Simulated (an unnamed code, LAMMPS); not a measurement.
# Liquid Al at 1300 K (112 atoms): cost and accuracy of settings, part 3 of 3

Aim: see how far forces, energy and pressure of liquid Al at 1300 K (112 atoms) move when the settings change, and what each change costs. A setting counts as converged where the r.m.s. difference of forces stays under 1 % of the r.m.s. force.

unnamed code; Kohn-Sham DFT, PBE, PAW (set soft_2), plane waves.

The cell: 112 Al. The network of bonds at the start is that of the classical potential that made the cell.

So far. Step 7 (Cutoff 250 eV): Forces differ from the reference by 34 meV/Å r.m.s., 3.3 % of their size, over a tolerance of 1 %; the energy by +99 meV/atom and the pressure by +0.79 GPa. The setting is coarser than the default on purpose. Step 8 (Support functions low): Forces differ from the reference by 0.32 meV/Å r.m.s., 0.031 % of their size, well within a tolerance of 1 %; the energy by -0.60 meV/atom.

**10. What the reference run shows**

With the settings judged, the reference run is read for its physics.

Neighbours are counted within 3.73 Å (Al-Al).

Length of the force by element and coordination:

```
element  coordination  atoms  mean length of the force (eV/Å)  spread  least   most
     Al           all    112                             1.45    1.01  0.198   5.96
     Al             9      7                             1.88    1.80  0.506   5.96
     Al            10     19                             1.50   0.849  0.264   4.13
     Al            11     34                             1.26   0.709  0.198   3.39
     Al            12     34                             1.55   0.918  0.362   4.73
     Al            13     13                             1.47    1.45  0.207   5.81
     Al            14      3                             1.66   0.106   1.51   1.75
     Al            15      2                            0.714   0.190  0.524  0.904
```

The mean of these charges, 0.037 e, is only the charge that the projection spills.

Löwdin charges by element and coordination (they lack the spilled electrons, 0.037 e an atom on average):

```csv
element,coordination,atoms,mean charge (e),spread,least,most
Al,all,112,0.037,0.0488,-0.152,0.150
Al,9,7,-0.0265,0.0464,-0.0783,0.043
Al,10,19,0.012,0.0546,-0.152,0.0831
Al,11,34,0.0346,0.0389,-0.05,0.102
Al,12,34,0.0445,0.0404,-0.0615,0.113
Al,13,13,0.0694,0.0211,0.031,0.120
Al,14,3,0.0817,0.026,0.0552,0.117
Al,15,2,0.132,0.0172,0.115,0.150
```

States in the cell by windows of 0.5 eV, zero at the Fermi level; the larger projections on atomic orbitals stand beside the total:

```
from (eV)  to (eV)  total  Al p  Al s
      -11    -10.5    0.0   0.0   0.0
    -10.5      -10    2.4   0.7   1.7
      -10     -9.5    5.2   2.0   3.2
     -9.5       -9    8.0   3.9   4.1
       -9     -8.5    7.8   4.1   3.6
     -8.5       -8   12.7   7.3   5.3
       -8     -7.5   11.0   6.5   4.5
     -7.5       -7   13.1   7.9   5.1
       -7     -6.5   12.7   7.8   4.9
     -6.5       -6   17.0  10.5   6.4
       -6     -5.5   15.8   9.9   5.8
     -5.5       -5   13.7   8.8   4.8
       -5     -4.5   19.6  12.7   6.8
     -4.5       -4   19.8  13.3   6.4
       -4     -3.5   18.8  13.2   5.5
     -3.5       -3   19.3  14.0   5.1
       -3     -2.5   23.5  17.3   5.9
     -2.5       -2   21.6  16.1   5.2
       -2     -1.5   23.8  17.4   5.9
     -1.5       -1   25.1  18.1   6.5
       -1     -0.5   24.4  17.6   6.2
     -0.5        0   22.4  15.9   5.7
        0      0.5   25.3  18.0   6.1
      0.5        1   27.8  19.6   6.6
        1      1.5   30.0  20.7   7.3
      1.5        2   27.0  18.6   6.3
```

The levels nearest the highest filled one (over half full), pooled over k-points and spins:

| level less the highest filled one (eV) | occupation |
| --- | --- |
| -0.0112 | 1.07 |
| -0.0101 | 1.06 |
| -0.0077 | 1.05 |
| -0.003 | 1.03 |
| -5.0e-4 | 1.01 |
| 0 | 1.01 |
| 0.0119 | 0.953 |
| 0.0146 | 0.94 |
| 0.0226 | 0.9 |
| 0.0258 | 0.884 |
| 0.0348 | 0.84 |
| 0.0372 | 0.829 |

ELF in the ac plane at fractional y = 0.421, with atoms of Al within 0.2 Å of it. It is the smooth field of the valence electrons, not physical close to the nuclei.

Values, 13 rows by 16 columns, each cell a mean:
```
0.34 0.60 0.29 0.35 0.52 0.28 0.23 0.30 0.40 0.55 0.68 0.75 0.55 0.32 0.52 0.22
0.40 0.50 0.30 0.42 0.71 0.44 0.54 0.63 0.42 0.44 0.29 0.19 0.63 0.31 0.35 0.46
0.37 0.52 0.46 0.42 0.61 0.21 0.28 0.52 0.33 0.58 0.72 0.47 0.40 0.14 0.16 0.39
0.14 0.60 0.69 0.44 0.59 0.55 0.51 0.46 0.43 0.22 0.55 0.53 0.29 0.24 0.33 0.57
0.57 0.71 0.62 0.36 0.52 0.37 0.53 0.68 0.73 0.32 0.72 0.68 0.35 0.53 0.30 0.45
0.60 0.36 0.46 0.56 0.35 0.44 0.69 0.56 0.43 0.31 0.51 0.43 0.23 0.48 0.36 0.57
0.58 0.42 0.33 0.37 0.44 0.44 0.68 0.53 0.27 0.31 0.30 0.37 0.45 0.31 0.40 0.61
0.57 0.53 0.58 0.57 0.66 0.22 0.29 0.51 0.51 0.68 0.56 0.51 0.46 0.40 0.35 0.58
0.44 0.56 0.62 0.69 0.69 0.64 0.45 0.24 0.33 0.53 0.59 0.48 0.12 0.45 0.55 0.28
0.36 0.31 0.46 0.48 0.24 0.51 0.26 0.27 0.51 0.46 0.55 0.63 0.49 0.66 0.72 0.42
0.32 0.18 0.39 0.53 0.45 0.66 0.53 0.63 0.71 0.43 0.50 0.45 0.47 0.38 0.48 0.66
0.35 0.33 0.30 0.25 0.33 0.57 0.66 0.58 0.45 0.69 0.75 0.59 0.51 0.35 0.47 0.64
0.42 0.49 0.41 0.32 0.29 0.44 0.50 0.33 0.29 0.45 0.19 0.52 0.41 0.46 0.70 0.38
```
Columns run along a (12.9 Å), rows up along c (12.9 Å). Atoms in or near the plane, at fractional coordinates: Al at (0.97, 0.98), Al at (0.76, 0.60), Al at (0.77, 0.34), Al at (0.87, 0.14), Al at (0.59, 0.69), Al at (0.36, 0.81), Al at (0.17, 0.92), Al at (0.36, 0.43).

Valence density in the ac plane at fractional y = 0.421, with atoms of Al within 0.2 Å of it. It is the smooth field of the valence electrons, not physical close to the nuclei.

Ten even steps from '0' (0.04 e/Å³) to '9' (0.31 e/Å³), each cell a mean:
```
256665445422111111223467997532246521
555652124532222233333467888743235654
434552125654445554433455324653112344
233455455565324764323455212431000112
344543333464112553223578754310000023
223664433455434433334578753100000234
214898655544444434542136642111011244
446998434432233457872126765433222235
344566434422224568986457885334421123
322234444321234556544345662113432223
432111222211245543211112343234422334
442111112223466542100011233443222444
543222233344335532112222222332222455
543344455674112432234444334444322345
544456667786323432234555566445543455
455456778877643211123455674113655544
244334688776421000123455664224666521
333112464234421011345555665556667753
421001342124532234577434543446678986
210001234455544456788656542345435664
111111122334556666556899743344112553
322211111123466554334788754334446764
543322211112445432123543344323468975
355444433222222211123443465322247632
```
Columns run along a (12.9 Å), rows up along c (12.9 Å). Atoms in or near the plane, at fractional coordinates: Al at (0.97, 0.98), Al at (0.76, 0.60), Al at (0.77, 0.34), Al at (0.87, 0.14), Al at (0.59, 0.69), Al at (0.36, 0.81), Al at (0.17, 0.92), Al at (0.36, 0.43).

Löwdin charges run from -0.15 to +0.15 e, about a mean that is the spilled charge alone. Among metals such projection charges depend strongly on the orbitals used and are no measure of ionicity. Within 0.4 eV of the Fermi level the largest share is Al p (74 % of the projected weight).

**11. Local order**

Bonds and neighbours are counted at the geometry of the runs.

Density 2.31 g/cm³, 19.38 Å³ an atom.

Pair distribution function in bins of 0.1 Å:

```
r (Å)  total
 1.95   0.00
 2.05   0.06
 2.15   0.12
 2.25   0.11
 2.35   0.40
 2.45   1.05
 2.55   1.53
 2.65   2.07
 2.75   2.21
 2.85   2.28
 2.95   1.90
 3.05   1.72
 3.15   1.25
 3.25   1.33
 3.35   1.10
 3.45   0.97
 3.55   1.09
 3.65   0.60
 3.75   0.60
 3.85   0.57
 3.95   0.64
 4.05   0.67
 4.15   0.77
 4.25   0.84
 4.35   0.74
 4.45   0.78
 4.55   0.93
 4.65   0.75
 4.75   1.09
 4.85   1.10
 4.95   1.23
 5.05   1.18
 5.15   1.02
 5.25   1.14
 5.35   1.30
 5.45   1.20
 5.55   1.25
 5.65   1.17
 5.75   1.02
 5.85   0.95
 5.95   1.00
 6.05   0.93
 6.15   1.00
 6.25   0.91
```

Bonds by pair of elements; cutoffs follow the first minimum of g(r), held within bounds set by covalent radii, and pairs that aren't listed don't count as bonded:

| pair A-B | cutoff (Å) | bonds | mean length (Å) | spread (Å) | shortest (Å) | B about A | A about B |
| --- | --- | --- | --- | --- | --- | --- | --- |
| Al-Al | 3.73 | 638 | 3.03 | 0.354 | 2.10 | 11.4 | 11.4 |

How many atoms have how many bonded neighbours:

| element | mean | 9 | 10 | 11 | 12 | 13 | 14 | 15 |
| --- | --- | --- | --- | --- | --- | --- | --- | --- |
| Al | 11.4 | 7 | 19 | 34 | 34 | 13 | 3 | 2 |

The first peak of g(r) lies near 2.8 Å. With the cutoffs above, 30 % of Al atoms have 11 and as many 12 bonded neighbours.

Local excerpt of 10 atoms (numbers count through the whole input) about Al101, which bears the longest force; x, y, z are measured from there.

```
 atom      x      y      z  distance (Å)  bonds  Löwdin charge (e)     Fx     Fy  Fz (eV/Å)
Al101   0.00   0.00   0.00          0.00      9              -0.07  -2.72   2.92      -4.42
Al107   0.73  -1.07   1.65          2.10     13               0.06   2.08  -3.22       4.37
 Al34   2.02   1.14  -1.02          2.53     12               0.04   0.32  -0.89      -0.85
  Al4  -2.23  -1.48   0.52          2.72     12               0.03   1.42   0.06      -1.01
 Al33   0.64  -2.47  -1.35          2.89     12               0.10   0.47   1.17       1.22
 Al37  -0.81   2.77  -0.33          2.90     11               0.09   0.00  -0.49       0.73
Al106  -0.11   1.71  -2.64          3.15     10              -0.06   0.09   0.41       0.73
 Al54  -1.56  -0.30  -2.78          3.20     12               0.08  -1.62  -0.44       0.64
  Al3   1.87   1.37   2.35          3.30     11               0.05   0.73   0.11      -0.19
 Al91  -3.36   1.21   0.16          3.58     11               0.05   1.00  -0.62       0.43
```

The column of bonds counts only the pairs Al-Al within 3.73 Å; other neighbours, such as metal atoms beside each other in a compound, aren't counted, and periodic images can show an atom twice.

**12. Summary of results**

- free energy per atom: -537.1578 eV/atom
- pressure: 1.576 GPa
- r.m.s. force component: 1.02 eV/Å
- wall time of the 6 DFT runs: 9.9 min

What this shows: Tightening the reference moves its forces by 0.015 % with a cutoff of 500 eV, within the tolerance. No finished run tests a denser k-mesh on its own, so convergence there is open, and in a cell without a clear gap sampling can be the largest error. Of the other numerical variants, support functions high (0.022 %) and support functions low (0.031 %) stay within 1 % of the reference; cutoff 250 eV (3.3 %) and Γ point alone (8.7 %) lie over 1 %. Differences between support functions and plane waves include what basis error the plane-wave run still has.

145 levels are partly filled, by over 2 % (on the run's k-points), as in a metal. With the cutoffs above, 30 % of Al atoms have 11 and as many 12 bonded neighbours.

What to keep in mind: The force components of 1.0 eV/Å r.m.s. hold both thermal displacement and the mismatch between the potential that made the cell and DFT. The pressure of 1.6 GPa is that of one thermal frame, in which the classical model's bond lengths enter as well as the volume, without the kinetic term.

Measured cost of this study's runs, whether or not they are used above (Al, 112 atoms), on shared hosts:

| program | run | level | k-mesh | cutoff | hardware | wall time |
| --- | --- | --- | --- | --- | --- | --- |
| unnamed code | SCF and DOS | PBE | 2×2×2 | 420 eV | 4 threads of Intel Xeon Platinum 8488C (Sapphire Rapids) | 2.3 min |
| unnamed code | SCF and DOS | PBE | 2×2×2 | 500 eV | 4 threads of Intel Xeon Platinum 8488C (Sapphire Rapids) | 3.1 min |
| unnamed code | SCF | PBE, high-accuracy support functions | 2×2×2 | 420 eV | 4 threads of Intel Xeon Platinum 8488C (Sapphire Rapids) | 2.2 min |
| unnamed code | SCF and DOS (altered settings) | PBE | 1×1×1 | 420 eV | 4 threads of Intel Xeon Platinum 8488C (Sapphire Rapids) | 13 s |
| unnamed code | SCF and DOS (altered settings) | PBE | 2×2×2 | 250 eV | 4 threads of Intel Xeon Platinum 8488C (Sapphire Rapids) | 64 s |
| unnamed code | SCF | PBE, low-accuracy support functions | 2×2×2 | 420 eV | 4 threads of Intel Xeon Platinum 8488C (Sapphire Rapids) | 61 s |

[Logs are printed without paths, hosts, clocks, repeated set-up lines and the standing remarks that a program may print on its own settings, such as how far it seeks lower states.]

[Hosts, paths, dates, database ids (printed as entryN), source tags and the programs' standing remarks are cut or masked in the printed files.]
